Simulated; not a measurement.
# Calculated records

CdPb2, from a guessed structure to a relaxed one. The structure is trigonal, space group R-3m (No. 166). Conventional cell: a = 5.103 Å, b = 5.103 Å, c = 12.863 Å, α = 90.00°, β = 90.00°, γ = 120.00°. Nearest to Pb lie 4 Cd at 3.15 to 3.17 Å. Nearest to Cd lie 8 Pb at 3.15 to 3.17 Å. Farther neighbours are not listed. The calculation used DFT, PBE, plane-wave PAW, files of the set soft_1, scalar-relativistic, no spin, cell and ions relaxed at zero pressure; PAW set soft_1 (and 1 further level or step), with cutoff 420 eV, 7×7×7 k-mesh, Fermi-Dirac occupations, smearing width 0.05 eV, PAW set soft 1 in one of its runs. The space group, relaxed is R-3m. The conventional cell is a = 5.103, b = 5.103, c = 12.863 Å; α = 90.0°, β = 90.0°, γ = 120.0° and the volume per atom is 32.23 Å³ (guess 29.83). It took 2 runs, 39 s in all on 4 threads of Arm Neoverse V1, shared host (the runs of this entry). CdPb2 relaxes to R-3m with a = 5.103, b = 5.103 and c = 12.863 Å. The guessed volume was 7 % too small. Bands cross the Fermi level, so it is a metal or semimetal at this level. Spin-orbit coupling is left out, which can matter for elements this heavy.

```
Pb Cd
1.0
     2.55129    1.47299    4.28775
    -2.55129    1.47299    4.28775
     0.00000   -2.94597    4.28775
Pb Cd
2 1
Direct
  0.24652 0.24652 0.24652
  0.75348 0.75348 0.75348
  0.00000 0.00000 0.00000
```

CdPb2: relaxing a made-up structure. The structure is monoclinic, space group C2/m (No. 12). Conventional cell: a = 8.830 Å, b = 5.928 Å, c = 3.436 Å, α = 90.00°, β = 96.91°, γ = 90.00°. Nearest to Pb lie 4 Cd at 3.14 to 3.50 Å and 5 Pb at 3.44 to 3.53 Å. Nearest to Cd lie 8 Pb at 3.14 to 3.50 Å and 2 Cd at 3.44 Å. Farther neighbours are not listed. The calculation used DFT, PBE, plane-wave PAW, files of the set soft_1, scalar-relativistic, no spin, cell and ions relaxed at zero pressure; PAW set soft_1 (and 1 further level or step), with cutoff 420 eV, 6×6×6 k-mesh, Fermi-Dirac occupations, smearing width 0.05 eV, PAW set soft 1 in one of its runs. The space group, relaxed is C2/m, the conventional cell is a = 8.830, b = 5.928, c = 3.436 Å; α = 90.0°, β = 96.9°, γ = 90.0° and the volume per atom is 29.76 Å³ (guess 29.82). It took 2 runs, 57 s in all on 4 threads of Arm Neoverse V1, shared host (the runs of this entry). CdPb2 relaxes to C2/m with a = 8.830, b = 5.928 and c = 3.436 Å. The guessed volume was near the relaxed one. Bands cross the Fermi level, so it is a metal or semimetal at this level. Spin-orbit coupling is left out, which can matter for elements this heavy.

A hypothetical structure for CdPb2. Symmetry: P6_3/mmc, No. 194, hexagonal system. Conventional cell: a = 5.537 Å, b = 5.537 Å, c = 6.708 Å, α = 90.00°, β = 90.00°, γ = 120.00°. Nearest to Pb lie 8 Pb at 3.35 to 3.61 Å and 6 Cd at 3.61 Å. Nearest to Pb lie 5 Cd at 3.20 to 3.36 Å and 6 Pb at 3.61 Å. Nearest to Cd lie 11 Pb at 3.20 to 3.61 Å. Farther neighbours are not listed. That group holds within 0.01 Å; judged at 0.001 Å it is P6_3mc (No. 186). The calculation used DFT, PBE, plane-wave PAW, files of the set soft_1, scalar-relativistic, no spin, cell and ions relaxed at zero pressure; PAW set soft_1 (and 1 further level or step), with cutoff 420 eV, 7×7×3 k-mesh, Fermi-Dirac occupations, smearing width 0.05 eV, PAW set soft 1 in one of its runs. The space group, relaxed is P6_3/mmc. The conventional cell is a = 5.537, b = 5.537, c = 6.708 Å; α = 90.0°, β = 90.0°, γ = 120.0°. The volume per atom is 29.68 Å³ (guess 29.35). It took 2 runs, 2.2 min in all on 4 threads of Arm Neoverse V1, shared host (the runs of this entry). CdPb2 relaxes to P6_3/mmc with a = 5.537, b = 5.537 and c = 6.708 Å. The guessed volume was near the relaxed one. Bands cross the Fermi level, so it is a metal or semimetal at this level. Spin-orbit coupling is left out, which can matter for elements this heavy.

CdPb2: relaxing a made-up structure. The structure is trigonal, space group P-3m1 (No. 164). The conventional cell has a = 4.413 Å, b = 4.413 Å, c = 5.605 Å, α = 90.00°, β = 90.00°, γ = 120.00°. Nearest to Pb lie 3 Cd at 3.10 Å and 3 Pb at 3.29 Å. Cd has 6 Pb at 3.10 Å nearest. Farther neighbours are not listed. The calculation used DFT, PBE, plane-wave PAW, files of the set soft_1, scalar-relativistic, no spin, cell and ions relaxed at zero pressure; PAW set soft_1 (and 1 further level or step), with cutoff 420 eV, 7×7×5 k-mesh, Fermi-Dirac occupations, smearing width 0.05 eV, PAW set soft 1 in one of its runs. The space group, relaxed is P-3m1. The conventional cell is a = 4.413, b = 4.413, c = 5.605 Å; α = 90.0°, β = 90.0°, γ = 120.0°. The volume per atom is 31.52 Å³ (guess 28.03). It took 2 runs, 16 s in all on 4 threads of Arm Neoverse V1, shared host (the runs of this entry). CdPb2 relaxes to P-3m1 with a = 4.413, b = 4.413 and c = 5.605 Å. The guessed volume was 11 % too small. Bands cross the Fermi level, so it is a metal or semimetal at this level. Spin-orbit coupling is left out, which can matter for elements this heavy.

```xyz
3
Lattice="4.4135 0.0000 0.0000 -2.2067 3.8222 0.0000 0.0000 0.0000 5.6048" Properties=species:S:1:pos:R:3 pbc="T T T"
Pb    0.0000    2.5481    1.7632
Pb    2.2067    1.2741    3.8415
Cd    0.0000    0.0000    0.0000
```

[Logs are printed without paths, hosts, clocks, repeated set-up lines and the standing remarks that a program may print on its own settings, such as how far it seeks lower states.]

[Hosts, paths, dates, database ids (printed as entryN), source tags and the programs' standing remarks are cut or masked in the printed files.]
